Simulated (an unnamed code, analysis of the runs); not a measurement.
# Scatterers in a linear P chain, part 2 of 2

Aim: how strongly do single defects scatter electrons in this chain?

unnamed code; DFT LDA, plane waves, PAW; relaxation of a chain's period (the session's first sound run).

So far, conductance of the junction (G₀): step 5 (the open system, 16 atoms, defect one P replaced by Rb) 0.00887.

## 7. Relaxing the junction, 17 atoms, spin collinear, defect N set into the chain

This step: DFT LDA, plane waves, PAW; relaxation of a junction in a chain, ends held (unnamed code).

System of this step: linear P chain, N set into the chain. The cell holds 17 atoms: 16 P and 1 N. Its edges and angles: a = 7.500 Å, b = 7.500 Å, c = 34.700 Å, α = 90.0°, β = 90.0°, γ = 90.0°. Regions: held atoms, 7 atoms (7 P); free atoms, 10 atoms (9 P and 1 N). Vacuum lies along a and b. The structure's axis is c.

10 atoms at the defect are free to relax, while 7 stay where the perfect chain has them, so that the ends still repeat as a lead.

File input.yaml:

```yaml
crystal:
  lattice:
    - [7.5, 0.0, 0.0]
    - [0.0, 7.5, 0.0]
    - [0.0, 0.0, 34.6995887778]
  atoms:
    - { symbol: P, position: [0.5, 0.5, 0.0] }
    - { symbol: P, position: [0.5, 0.5, 0.059993126] }
    - { symbol: P, position: [0.5, 0.5, 0.119986252] }
    - { symbol: P, position: [0.5, 0.5, 0.179979378] }
    - { symbol: P, position: [0.5, 0.5, 0.239972504] }
    - { symbol: P, position: [0.5, 0.5, 0.29996563] }
    - { symbol: P, position: [0.5, 0.5, 0.359958755] }
    - { symbol: P, position: [0.5, 0.5, 0.419951881] }
    - { symbol: P, position: [0.5, 0.5, 0.479945007] }
    - { symbol: P, position: [0.5, 0.5, 0.580048119] }
    - { symbol: P, position: [0.5, 0.5, 0.640041245] }
    - { symbol: P, position: [0.5, 0.5, 0.70003437] }
    - { symbol: P, position: [0.5, 0.5, 0.760027496] }
    - { symbol: P, position: [0.5, 0.5, 0.820020622] }
    - { symbol: P, position: [0.5, 0.5, 0.880013748] }
    - { symbol: P, position: [0.5, 0.5, 0.940006874] }
    - { symbol: "N", position: [0.5, 0.5, 0.528677573], spin: 0.3 }
magnetization:
  spin_polarized: true
kpoints:
  mp_grid: { grid: [1, 1, 2] }
scf:
  occupations: { method: fermi_dirac, width: 0.05 }
hamiltonian:
  xc: lda
relax:
  constraints: [{ sites: [0, 1, 2, 3, 13, 14, 15] }]
  f_tol: 0.03
  max_steps: 40
```

Launch:

```console
dft run input.yaml --threads 4 --pin off --max-ram 8192MiB --backend cpu --events-out ev --progress --plain --runs-dir out
```

Run time: 34 s. Hardware: 4 threads of AMD EPYC 9R45, shared host; peak memory 2.6 GiB; 2.1 min of CPU time.

Relaxation path:

| step | energy less that of the first step (eV) | largest force component (eV/Å) |
| --- | --- | --- |
| 1 | 0.0000 | 3.6233 |
| 2 | -0.4266 | 2.9509 |
| 3 | -0.3601 | 6.5304 |
| 4 | -0.7430 | 0.6742 |
| 5 | -0.7262 | 0.7709 |
| 6 | -0.7655 | 0.1037 |
| 7 | -0.7688 | 0.0885 |
| 8 | -0.7696 | 0.0686 |
| 9 | -0.7699 | 0.0222 |
| 10 | -0.7699 | 0.0221 |

Relaxation steps 3, 5 were tried and not accepted.

Forces are held to the 8 operations that the run works with; a distortion that breaks them can't arise in this run.

The atoms that moved most (Å):

| atom | dx | dy | dz | length |
| --- | --- | --- | --- | --- |
| P10 | 0.000 | 0.000 | -0.178 | 0.178 |
| P8 | 0.000 | 0.000 | 0.137 | 0.137 |
| P9 | 0.000 | 0.000 | 0.127 | 0.127 |
| P13 | 0.000 | 0.000 | -0.126 | 0.126 |
| P5 | 0.000 | 0.000 | 0.088 | 0.088 |
| P11 | 0.000 | 0.000 | -0.085 | 0.085 |
| P6 | 0.000 | 0.000 | 0.083 | 0.083 |
| P12 | 0.000 | 0.000 | -0.039 | 0.039 |

Numbers from this step:

```
energy at zero smearing : -11965.3350 eV
```

The largest force component on a free atom ends at 0.022 eV/Å, under the limit of 0.03. N ends nearest to P at 1.58 Å and P at 1.59 Å.

## 8. The open system, 17 atoms, defect N set into the chain

This step: DFT LDA, plane waves, PAW; transmission of a junction in a chain (unnamed code).

The transmission is computed for this geometry in the same way.

File input.yaml:

```yaml
crystal:
  lattice:
    - [7.5, 0.0, 0.0]
    - [0.0, 7.5, 0.0]
    - [0.0, 0.0, 34.6995887778]
  atoms:
    - { symbol: P, position: [0.5, 0.5, 0.0] }
    - { symbol: P, position: [0.5, 0.5, 0.059993126] }
    - { symbol: P, position: [0.5, 0.5, 0.119986252] }
    - { symbol: P, position: [0.5, 0.5, 0.179979378] }
    - { symbol: P, position: [0.5, 0.5, 0.2425100481] }
    - { symbol: P, position: [0.5, 0.5, 0.3023435144] }
    - { symbol: P, position: [0.5, 0.5, 0.3597865529] }
    - { symbol: P, position: [0.5, 0.5, 0.4238895431] }
    - { symbol: P, position: [0.5, 0.5, 0.4836190461] }
    - { symbol: P, position: [0.5, 0.5, 0.5749153375] }
    - { symbol: P, position: [0.5, 0.5, 0.6375908862] }
    - { symbol: P, position: [0.5, 0.5, 0.6989085737] }
    - { symbol: P, position: [0.5, 0.5, 0.7564058264] }
    - { symbol: P, position: [0.5, 0.5, 0.820020622] }
    - { symbol: P, position: [0.5, 0.5, 0.880013748] }
    - { symbol: P, position: [0.5, 0.5, 0.940006874] }
    - { symbol: "N", position: [0.5, 0.5, 0.5292255387] }
kpoints:
  mp_grid: { grid: [1, 1, 4] }
scf:
  occupations: { method: fermi_dirac, width: 0.05 }
hamiltonian:
  xc: lda
output:
  transmission:
    e_range: [-2, 2]
    de: 0.035
    kmesh: [1, 1]
    reduced_basis: true
    leads: [[15, 0]]
  dos: { projected: true, e_range: [-4, 3] }
  write_potential: true
  write_density: true
  volumetric_format: npy
```

Run time: 11 s. Hardware: 4 threads; peak memory 1.8 GiB.

This step gave:

```yaml
energy_at_zero_smearing: -11965.3509 eV
transmission_at_the_energy_nearest_the_fermi_level_one_spin: 1.503
step_of_the_lead_s_hamiltonian: 31.5 meV
conductance_of_the_junction: 1.510 G₀
```

Transmission, one spin against energy, zero at the Fermi level:

energy (eV), transmission, one spin and a bar from the least value:
```
   -2.000       1.14 
   -1.895       1.98 ##################
   -1.860       2.03 ###################
   -1.790       1.77 #############
   -1.685       1.46 #######
   -1.615       1.43 ######
   -1.510       1.58 #########
   -1.405       1.87 ################
   -1.300       2.11 #####################
   -1.265       2.13 #####################
   -1.195       2.08 ####################
   -1.090       1.88 ################
   -0.985       1.67 ###########
   -0.915       1.56 #########
   -0.810       1.45 #######
   -0.705       1.37 #####
   -0.600       1.33 ####
   -0.495       1.31 ####
   -0.390       1.32 ####
   -0.285       1.34 ####
   -0.215       1.37 #####
   -0.110       1.42 ######
   -0.005       1.50 ########
    0.100       1.61 ##########
    0.205       1.74 #############
    0.310       1.87 ################
    0.415       1.99 ##################
    0.485       2.04 ###################
    0.590       2.08 ####################
    0.695       2.08 ####################
    0.800       2.05 ####################
    0.905       2.04 ###################
    1.010       2.05 ####################
    1.115       2.10 #####################
    1.185       2.15 ######################
    1.290       2.25 ########################
    1.395       2.36 ##########################
    1.500       2.45 ############################
    1.605       2.51 ##############################
    1.710       2.53 ##############################
    1.815       2.52 ##############################
    1.885       2.50 #############################
```

The open channels of the lead, one spin stays at 3 for energy from -2 to 1.99 eV.

Projected DOS an atom over height of the atomic layer and energy from the Fermi level.  broadened by a Gaussian of 0.15 eV, since few k-points sample the long cell.

Ten even steps from '0' (0.05 states/eV) to '9' (3.25 states/eV), each cell a mean:
```
01101111101110111
01101100100110110
10111011101101101
11111112102102212
11111111102111111
21020111102011120
11011010001010110
11113020101110302
12213021101111312
11112111101212211
12112011101302111
12122112102503212
31232214302312321
42133217403311331
12232114201221232
23631342101363254
66535972101498456
44323531000133233
00000000000000000
00000000000000000
00000000000000000
01000000000001111
```
Columns: height of the atomic layer (Å) from 0 to 32.6 (not evenly spaced); rows upwards: energy from the Fermi level (eV) from -3.98 to 1.47.

The conductance is 1.51 G₀, with 3 channels a spin open in the lead. The lead's Hamiltonian steps by 31.5 meV, which the program calls too much for a lead.

## 9. Conductance and thermopower from T(E), 17 atoms

This step: Landauer integrals over the computed T(E), interpolated linearly between its energies (analysis of the runs above).

Numbers from this step:

```
conductance at 300 K, interpolated from T(E) : 1.510 G₀
thermopower at 300 K                         : -4.384 μV/K
Lorenz number over L0                        : 1.004
```

T(E) held rigid; rough near sharp steps of T(E). The conductance at 300 K by shift of the leads' level:

| shift of the leads' level (eV) | conductance at 300 K (G₀) |
| --- | --- |
| -1.65 | 1.46 |
| -1.55 | 1.52 |
| -1.45 | 1.74 |
| -1.40 | 1.88 |
| -1.30 | 2.08 |
| -1.20 | 2.07 |
| -1.10 | 1.90 |
| -1.05 | 1.80 |
| -0.95 | 1.62 |
| -0.85 | 1.49 |
| -0.75 | 1.40 |
| -0.65 | 1.35 |
| -0.60 | 1.33 |
| -0.50 | 1.32 |
| -0.40 | 1.32 |
| -0.30 | 1.34 |
| -0.20 | 1.37 |
| -0.15 | 1.40 |
| -0.05 | 1.47 |
| 0.05 | 1.56 |
| 0.15 | 1.67 |
| 0.20 | 1.73 |
| 0.30 | 1.86 |
| 0.40 | 1.97 |
| 0.50 | 2.05 |
| 0.60 | 2.08 |
| 0.65 | 2.08 |
| 0.75 | 2.06 |
| 0.85 | 2.04 |
| 0.95 | 2.04 |
| 1.05 | 2.07 |
| 1.10 | 2.09 |
| 1.20 | 2.17 |
| 1.30 | 2.26 |
| 1.40 | 2.36 |
| 1.45 | 2.41 |
| 1.55 | 2.48 |
| 1.65 | 2.52 |

T(E) held rigid; rough near sharp steps of T(E). The thermopower at 300 K by shift of the leads' level:

shift of the leads' level (eV), thermopower at 300 K (μV/K) and a bar from the least value:
```
    -1.65        2.7 ######################
    -1.55       -7.2 ######
    -1.45      -11.1 
    -1.40      -10.1 ##
    -1.30       -3.6 ############
    -1.20        3.8 ########################
    -1.10        7.5 #############################
    -1.05        7.9 ##############################
    -0.95        7.0 #############################
    -0.85        5.3 ##########################
    -0.75        3.6 #######################
    -0.65        2.2 #####################
    -0.60        1.5 ####################
    -0.50        0.4 ##################
    -0.40       -0.6 #################
    -0.30       -1.5 ###############
    -0.20       -2.5 ##############
    -0.15       -3.0 #############
    -0.05       -3.9 ###########
     0.05       -4.8 ##########
     0.15       -5.2 #########
     0.20       -5.3 #########
     0.30       -4.8 ##########
     0.40       -3.6 ############
     0.50       -2.0 ##############
     0.60       -0.4 #################
     0.65        0.2 ##################
     0.75        0.7 ###################
     0.85        0.5 ##################
     0.95       -0.4 #################
     1.05       -1.5 ###############
     1.10       -2.0 ##############
     1.20       -2.9 #############
     1.30       -3.2 ############
     1.40       -3.0 #############
     1.45       -2.6 #############
     1.55       -1.7 ###############
     1.65       -0.7 ################
```

The two levels move by half the bias each and T(E) is held rigid. The current from the zero-bias T(E) by bias:

| bias (V) | current from the zero-bias T(E) (μA) |
| --- | --- |
| 0.000 | 0 |
| 0.100 | 11.7 |
| 0.200 | 23.5 |
| 0.300 | 35.3 |
| 0.400 | 47.3 |
| 0.500 | 59.4 |
| 0.600 | 71.7 |
| 0.700 | 84.1 |
| 0.800 | 96.8 |
| 0.900 | 110 |
| 1.000 | 123 |
| 1.100 | 136 |
| 1.200 | 149 |
| 1.300 | 162 |
| 1.400 | 175 |
| 1.500 | 189 |
| 1.600 | 202 |
| 1.700 | 216 |
| 1.800 | 230 |
| 1.900 | 244 |
| 2.000 | 258 |

The thermopower is -4.38 μV/K. The Lorenz ratio is 1.00, where the Wiedemann-Franz law gives 1. Moving the level by up to 0.1 eV either way gives -5.1 to -3.5 μV/K.

## 10. The same system on other settings: output.transmission.temperature = 600.0

This step: DFT LDA, plane waves, PAW; transmission of a junction in a chain; changed: output.transmission.temperature = 600.0 (unnamed code).

System of this step: linear P chain, one P replaced by Rb. The cell holds 16 atoms: 15 P and 1 Rb. Its edges and angles: a = 7.500 Å, b = 7.500 Å, c = 35.342 Å, α = 90.0°, β = 90.0°, γ = 90.0°. Regions: held atoms, 7 atoms (7 P); free atoms, 9 atoms (8 P and 1 Rb). Vacuum lies along a and b. The structure's axis is c.

The atoms of the transmission run (one P replaced by Rb) are kept and the input is varied, to see whether the result depends on it. The ELF is not written this time.

File input.yaml:

```yaml
crystal:
  lattice:
    - [7.5, 0.0, 0.0]
    - [0.0, 7.5, 0.0]
    - [0.0, 0.0, 35.3417887778]
  atoms:
    - { symbol: P, position: [0.5, 0.5, 0.0] }
    - { symbol: P, position: [0.5, 0.5, 0.058902983] }
    - { symbol: P, position: [0.5, 0.5, 0.117805967] }
    - { symbol: P, position: [0.5, 0.5, 0.17670895] }
    - { symbol: P, position: [0.5, 0.5, 0.232777776] }
    - { symbol: P, position: [0.5, 0.5, 0.3014795731] }
    - { symbol: P, position: [0.5, 0.5, 0.3584107397] }
    - { symbol: P, position: [0.5, 0.5, 0.4132947362] }
    - { symbol: Rb, position: [0.5, 0.5, 0.5] }
    - { symbol: P, position: [0.5, 0.5, 0.5867052638] }
    - { symbol: P, position: [0.5, 0.5, 0.6415892603] }
    - { symbol: P, position: [0.5, 0.5, 0.6985204269] }
    - { symbol: P, position: [0.5, 0.5, 0.767222224] }
    - { symbol: P, position: [0.5, 0.5, 0.82329105] }
    - { symbol: P, position: [0.5, 0.5, 0.882194033] }
    - { symbol: P, position: [0.5, 0.5, 0.941097017] }
kpoints:
  mp_grid: { grid: [1, 1, 4] }
scf:
  occupations: { method: fermi_dirac, width: 0.05 }
hamiltonian:
  xc: lda
output:
  transmission:
    e_range: [-2, 2]
    de: 0.035
    kmesh: [1, 1]
    reduced_basis: true
    leads: [[15, 0]]
    temperature: 600.0
  dos: { projected: true, e_range: [-4, 3] }
  write_potential: true
  write_density: true
  volumetric_format: npy
```

It took 11 s on 4 threads; peak memory 2.3 GiB; 41 s of CPU time.

Numbers from this step:

```
energy at zero smearing                                      : -14039.7574 eV
transmission at the energy nearest the Fermi level, one spin : 0.008811
step of the lead's Hamiltonian                               : 100.5 meV
conductance of the junction                                  : 0.009462 G₀
```

Table of transmission, one spin by energy, zero at the Fermi level:

| energy (eV) | transmission, one spin |
| --- | --- |
| -2.00 | 0.0270 |
| -1.90 | 0.0225 |
| -1.79 | 0.0186 |
| -1.69 | 0.0154 |
| -1.58 | 0.0128 |
| -1.48 | 0.0107 |
| -1.37 | 0.00908 |
| -1.23 | 0.00744 |
| -1.12 | 0.00656 |
| -1.02 | 0.00600 |
| -0.92 | 0.00598 |
| -0.81 | 0.00735 |
| -0.70 | 0.0134 |
| -0.60 | 0.0326 |
| -0.49 | 0.0574 |
| -0.39 | 0.0494 |
| -0.28 | 0.0287 |
| -0.18 | 0.0166 |
| -0.07 | 0.0108 |
| -0.01 | 0.00881 |
| 0.07 | 0.00754 |
| 0.17 | 0.00647 |
| 0.28 | 0.00598 |
| 0.38 | 0.00584 |
| 0.48 | 0.00595 |
| 0.59 | 0.00629 |
| 0.69 | 0.00687 |
| 0.80 | 0.00772 |
| 0.91 | 0.00894 |
| 1.01 | 0.0107 |
| 1.11 | 0.0132 |
| 1.22 | 0.0170 |
| 1.36 | 0.0254 |
| 1.47 | 0.0366 |
| 1.57 | 0.0559 |
| 1.68 | 0.0912 |
| 1.78 | 0.161 |
| 1.89 | 0.318 |
| 1.99 | 0.737 |

The open channels of the lead, one spin stays at 3 for energy from -2 to 1.99 eV.

It took 11 s against 11 s for the run it varies, and the conductance is 0.00946 G₀ against 0.00887 G₀.

The transmission at the energy nearest the Fermi level, one spin, channels at the energy nearest the Fermi level, one spin, step of the lead's Hamiltonian and conductance of the junction stay within 0.2 % plus 0.001 of the run it varies.

## 11. Results

| Property | Result |
| --- | --- |
| conductance of the perfect wire | 3.00 G₀ |
| conductance, one P replaced by Rb | 0.00887 G₀ (one error term of 53 %, so a rough value at best) |
| thermopower, one P replaced by Rb | 19.6 μV/K (rough, as the conductance is) |
| conductance, N set into the chain | 1.51 G₀ |
| thermopower, N set into the chain | -4.38 μV/K |

What this shows: The lowest conductance comes with one P replaced by Rb (0.00887 G₀) and the highest with N set into the chain (1.51 G₀). With one P replaced by Rb, 0 % of the conductance of that run's own lead (3.00 G₀) is left, so it blocks most of the current. With N set into the chain, 50 % of the conductance of that run's own lead (3.00 G₀) is left. Transport is coherent and elastic here: the atoms are frozen, so scattering by vibrations plays no part. The free region is short: held atoms still bear up to 0.9 eV/Å after a relaxation. In 3 runs the program finds the step of the lead's Hamiltonian too large, so longer leads may change the transmission. One term of the program's error estimate for a conductance, of a junction or of the perfect wire, reaches 58 % in this session. A cell with an odd number of electrons ran without spin; a level of the scatterer near the Fermi level could split if spin were allowed. The lead's cell of one atom keeps the chain straight and evenly spaced; a zigzag or dimerised form may lie lower.

[Logs are printed without paths, hosts, clocks, repeated set-up lines and the standing remarks that a program may print on its own settings, such as how far it seeks lower states.]

[Hosts, paths, dates, database ids (printed as entryN), source tags and the programs' standing remarks are cut or masked in the printed files.]
